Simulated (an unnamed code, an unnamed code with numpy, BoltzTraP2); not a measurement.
# Band extrema and thermoelectric coefficients of ZnBr2 (invented, rutile type), part 3 of 3

How do electrons and holes move in ZnBr2 (invented, rutile type)? Find the band edges, their curvature and the transport coefficients against doping.

unnamed code; DFT PBEsol, scalar-relativistic, plane waves, PAW.

So far, gap on the ground-state mesh (eV): step 2 (a first look on a coarse mesh) 0.775; step 3 (relaxing cell and atoms, k-mesh 6×6×8, smearing width 0.02 eV) 1.79; step 6 (k-mesh 6×6×8, smearing width 0.01 eV, other band count) 1.79.

### Step 8. BoltzTraP2

A public code on the same bands checks the own sums.

This step: DFT PBEsol, scalar-relativistic, plane waves, PAW; rigid bands, constant relaxation time (BoltzTraP2 26.3.1).

On the command line:

```bash
$ btp2 -vv -n 4 interpolate -m 8 -e -0.1 -E 0.1 boltztrap.boltztrap
$ btp2 -vv -n 4 integrate interpolation.bt2 250:800:250
```

Numbers of over 12 decimals in the logs are rounded to 6 here.

The log of the run:

```text
[... loader messages cut ...]
INFO    │ successfully loaded a VASP calculation
INFO    │ Fermi energy: 0.173077
INFO    │ Number of independent second-order linear response tensors: 2
INFO    │ Nvalence (before BANDANA) = 52.0
INFO    │ BANDANA output
INFO    │ 18 0.013341 0.084614 True
INFO    │ 19 0.026447 0.086269 True
INFO    │ 20 0.056919 0.106007 True
INFO    │ 21 0.063869 0.125610 True
INFO    │ 22 0.063869 0.125610 True
INFO    │ 23 0.093670 0.129764 True
INFO    │ 24 0.099705 0.130566 True
INFO    │ 25 0.099705 0.140194 True
INFO    │ 26 0.205959 0.286991 True
INFO    │ 27 0.245792 0.337451 True
INFO    │ Nvalence (after BANDANA chops off low and high lying bands) = 16.0
INFO    │ there are 120 irreducible k points in the input
INFO    │ 960 irreducible k points have been requested
INFO    │ 16 unique rotations
INFO    │ 15360 total k points in the sphere
INFO    │ 1196 irreducible k points have been generated
INFO    │ the interpolation took 0.0743 s
INFO    │ about to save the results to <dir>
INFO    │ saving the results took 0.0626 s
INFO    │ successfully loaded a BT2 calculation
INFO    │ Fermi energy: 0.173077
INFO    │ sucessfully loaded interpolation.bt2
INFO    │ rebuilding the bands took 0.206 s
INFO    │ computing the DOS took 0.146 s
INFO    │ smoothing the DOS took 0.000627 s
INFO    │ Temperatures: [250. 500. 750.]
INFO    │ Fermi level from DFT: 0.173077
INFO    │ Refined Fermi level: 0.173135
INFO    │ Intrinsic chemical potential for each T: [0.17313489 0.17313489 0.17313489]
INFO    │ Chemical potentials: [0.03514197 0.03553737 0.03593276 0.03632816 0.03672355 0.03711895
INFO    │  ...
INFO    │ computing the FD moments took 0.197 s
INFO    │ trace output file: interpolation.trace
INFO    │ conductivity/seebeck output file: interpolation.condtens
INFO    │ Hall coefficient output file: interpolation.halltens
INFO    │ JSON output file: interpolation.btj
```

The job ended after 4.4 s (4 threads of Intel Xeon Platinum 8488C (Sapphire Rapids), shared host; peak memory 0.75 GiB).

Resolved: 1.6 or more steps of the interpolation mesh to the thermal or Fermi wavevector, and some 400 points in the thermal shell; interpolated between the rows of .condtens and .halltens to the stated doping; y agrees with x. Transport, by row:

```csv
T (K),"doping (cm^-3, + holes)",mu - E_VBM (eV),S x (uV/K),S z (uV/K),sigma/tau x (1/(Ω m s)),sigma/tau z (1/(Ω m s)),kappa_e/tau x (W/(m K s)),kappa_e/tau z (W/(m K s)),"R_H xyz, B along z (cm³/C)",resolved by the mesh
250,-1.00e21,2.703,-9,-9.8,4.89e19,4.70e19,2.64e14,2.84e14,-0.0058,yes
250,-3.00e20,2.304,-7.9,-24.6,1.99e19,2.64e19,1.17e14,1.41e14,-0.0206,no
250,-1.00e20,2.062,-41.2,-22.1,7.60e18,1.20e19,5.05e13,5.86e13,-0.0656,no
250,-3.00e19,1.915,-66.9,-56.2,2.49e18,4.26e18,1.58e13,1.86e13,-0.216,no
250,-1.00e19,1.844,-133.7,-117.1,8.35e17,1.27e18,4.53e12,8.38e12,-0.654,no
250,-1.00e18,1.771,-293.7,-298,9.04e16,1.48e17,4.32e11,5.44e11,-6.12,no
250,1.00e18,0.077,522.5,537.9,2.73e16,1.19e16,1.23e11,7.21e10,5.72,yes
250,1.00e19,0.0255,326.1,343.2,2.72e17,1.18e17,1.24e12,7.34e11,0.57,yes
250,3.00e19,-0.0022,235.9,256.5,8.08e17,3.54e17,3.78e12,2.26e12,0.188,yes
250,1.00e20,-0.0405,146,177.9,2.58e18,1.19e18,1.29e13,7.85e12,0.0546,no
250,3.00e20,-0.0916,91.4,125.9,6.68e18,3.88e18,3.71e13,2.43e13,0.0155,yes
250,1.00e21,-0.1732,55.8,78,1.64e19,1.43e19,1.02e14,9.06e13,0.00209,yes
500,-1.00e21,2.698,-25.3,-9,4.62e19,4.66e19,5.67e14,5.56e14,-0.00619,yes
500,-3.00e20,2.299,-31.3,-32.6,1.94e19,2.49e19,2.29e14,2.90e14,-0.0209,yes
500,-1.00e20,2.055,-66,-58.1,7.88e18,1.08e19,8.89e13,1.19e14,-0.0627,no
500,-3.00e19,1.902,-126.5,-117,2.54e18,3.73e18,2.60e13,3.72e13,-0.208,no
500,-1.00e19,1.82,-204,-195.7,8.53e17,1.30e18,8.35e12,1.22e13,-0.63,no
500,-1.00e18,1.703,-391.6,-383.2,8.61e16,1.34e17,8.21e11,1.20e12,-6.3,no
500,1.00e18,0.208,633.7,691.2,2.19e16,1.28e16,2.26e11,1.91e11,5.18,yes
500,1.00e19,0.1079,436.4,494.3,2.18e17,1.28e17,2.26e12,1.92e12,0.515,yes
500,3.00e19,0.0586,344.1,402.3,6.47e17,3.87e17,6.79e12,5.77e12,0.17,yes
500,1.00e20,4.00e-4,248.3,307.1,2.08e18,1.31e18,2.25e13,1.93e13,0.049,yes
500,3.00e20,-0.0619,173.8,230.8,5.66e18,4.04e18,6.54e13,5.82e13,0.0144,yes
500,1.00e21,-0.1486,119.9,166.7,1.50e19,1.40e19,1.94e14,1.94e14,0.003,yes
750,-1.00e21,2.688,-41.5,-15.1,4.59e19,4.60e19,9.12e14,8.10e14,-0.00626,yes
750,-3.00e20,2.289,-49.2,-45.4,1.90e19,2.43e19,3.33e14,4.13e14,-0.0211,yes
750,-1.00e20,2.043,-92.8,-86.8,7.70e18,1.04e19,1.22e14,1.64e14,-0.0628,no
750,-3.00e19,1.88,-168.2,-159.7,2.47e18,3.53e18,3.60e13,5.04e13,-0.209,no
750,-1.00e19,1.78,-252.9,-243.5,8.36e17,1.23e18,1.17e13,1.66e13,-0.628,yes
750,-1.00e18,1.618,-445.9,-436.2,8.41e16,1.26e17,1.16e12,1.65e12,-6.29,yes
750,1.00e18,0.3706,725.7,790.5,1.70e16,1.34e16,2.98e11,2.72e11,4.78,yes
750,1.00e19,0.2213,528,592.8,1.69e17,1.34e17,2.98e12,2.73e12,0.476,yes
750,3.00e19,0.1493,434.7,499.2,5.04e17,4.02e17,8.92e12,8.18e12,0.158,yes
750,1.00e20,0.0683,335.8,398.8,1.64e18,1.35e18,2.93e13,2.70e13,0.046,yes
750,3.00e20,-0.0109,253.6,312.3,4.64e18,4.08e18,8.46e13,7.89e13,0.0143,yes
750,1.00e21,-0.1103,182.7,228.5,1.34e19,1.38e19,2.48e14,2.43e14,0.00358,yes
```

### Step 9. Transport again, with the gap or the interpolation changed

Another number of star functions tests whether the interpolation has settled.

This step: DFT PBEsol, scalar-relativistic, plane waves, PAW (unnamed code with numpy post-processing).

Mean of the diagonal. Seebeck coefficient against n-type doping:

```csv
n-type doping (cm^-3),300 K (μV/K),600 K (μV/K),900 K (μV/K)
1.0e17,-521,-612,-665
1.0e18,-324,-414,-467
3.0e18,-234,-321,-373
1.0e19,-144,-222,-273
3.0e19,-80.4,-142,-186
1.0e20,-37.9,-74,-106
3.0e20,-18.6,-37.7,-57.8
1.0e21,-12.4,-25.6,-
```

Mean of the diagonal. Table of Seebeck coefficient by p-type doping:

```csv
p-type doping (cm^-3),300 K (μV/K),600 K (μV/K),900 K (μV/K)
1.0e17,756,894,988
1.0e18,558,695,791
3.0e18,464,601,696
1.0e19,362,498,593
3.0e19,272,405,499
1.0e20,184,307,398
3.0e20,121,228,311
1.0e21,76,162,227
```

Settings: bands on 8×8×14 points, 1841 star functions (12 a point), sums on 70×70×112; no shift of the gap.

For p-type 1e18 cm⁻³ at 900 K the Seebeck coefficient goes from 791 to 791 µV/K.

### Step 10. Outcome

```
gap                                                      : 1.790 eV, direct
valence-band maximum                                     : Γ
conduction-band minimum                                  : Γ
electron masses (mₑ)                                     : 0.185, 0.285, 0.285
hole masses (mₑ)                                         : 0.907, 0.907, 2.17
Seebeck coefficient at 300 K, p-type 1e19 cm⁻³ (x, y, z) : 353, 353, 381 µV/K
```

ZnBr2 (invented, rutile type) has a direct gap of 1.79 eV at this level, from Γ to Γ, with conductivity masses of 0.24 mₑ (from the curvature) for electrons and 1.1 mₑ for holes. The conduction valley is anisotropic: its heaviest mass is 1.5 times its lightest. At 1e20 cm⁻³ and 300 K the power factor over τ is larger for holes, by a factor of 5.2; equal relaxation times are assumed, which favours heavy bands. Between 1e17 and 1e18 cm⁻³ the Seebeck coefficient of holes falls by 198 µV/K, the (k/e) ln 10 = 198 µV/K a decade of a non-degenerate gas. Semilocal functionals usually give gaps that are too small, and light masses that are too light along with them. Spin–orbit coupling is left out, which can shift and split bands of the heavier elements. The structure was built on a prototype and is not known to exist; its stability against other structures was not tested. The strained cells run in the unnamed code gave a negative elastic constant or turned metallic, so no strain derivatives are taken from them. A zone-centre mode is imaginary: this structure is unstable and would distort. An elastic constant combination is negative: this structure is mechanically unstable.

[Launcher and loader lines and one remark on files are left out of these logs.]

[Logs are printed without paths, hosts, clocks, repeated set-up lines and the standing remarks that a program may print on its own settings, such as how far it seeks lower states.]

[Hosts, paths, dates, database ids (printed as entryN), source tags and the programs' standing remarks are cut or masked in the printed files.]
